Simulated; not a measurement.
The system is W wire along [100], 13 atoms a period.

The cell holds 13 atoms: 13 W. Its edges and angles: a = 13.140 Å, b = 13.140 Å, c = 3.197 Å, α = 90.0°, β = 90.0°, γ = 90.0°. Vacuum lies along a and b. The structure's axis is c.

```
W
1.0
    13.14000    0.00000    0.00000
     0.00000   13.14000    0.00000
     0.00000    0.00000    3.19692
W
13
Direct
  0.28274 0.28274 0.00000
  0.26306 0.50000 0.00000
  0.28274 0.71726 0.00000
  0.50000 0.26306 0.00000
  0.50000 0.50000 0.00000
  0.50000 0.73694 0.00000
  0.71726 0.28274 0.00000
  0.73694 0.50000 0.00000
  0.71726 0.71726 0.00000
  0.38326 0.38326 0.50000
  0.38326 0.61674 0.50000
  0.61674 0.38326 0.50000
  0.61674 0.61674 0.50000
```

Computed with an electronic-structure code: DFT PBE, plane waves, PAW; bands of a perfect wire; PAW set soft_1. Settings: cutoff 420 eV, 1×1×26 k-mesh, Fermi-Dirac occupations, smearing width 0.05 eV, PAW set soft 1. Spin-orbit coupling is left out.

**Question.** Predict the electronic bands.

An even count of 182 valence electrons could fill 91 bands, but bands overlap in energy here, so the system is a metal. Of the bands kept, 5 cross the Fermi level on this path.

Electronic bands along the path, in eV, zero at the Fermi level; # counts the bands kept:

```
  point    #36    #37    #38    #39    #40    #41   #42   #43
      Γ  -0.17  -0.17  -0.17  -0.15  -0.09  -0.09  0.13  0.13
halfway  -0.73  -0.33  -0.25  -0.25  -0.21  -0.11  0.41  0.53
      Z  -0.26  -0.09  -0.09   0.61   0.62   0.63  0.81  1.28
```

Cost of the run (SCF, bands and DOS, PBE, W, 13 atoms, k-mesh 1×1×26, cutoff 420 eV): 95 s of wall time on 4 threads of Arm Neoverse V1, shared host.

[Logs are printed without paths, hosts, clocks, repeated set-up lines and the standing remarks that a program may print on its own settings, such as how far it seeks lower states.]

[Hosts, paths, dates, database ids (printed as entryN), source tags and the programs' standing remarks are cut or masked in the printed files.]
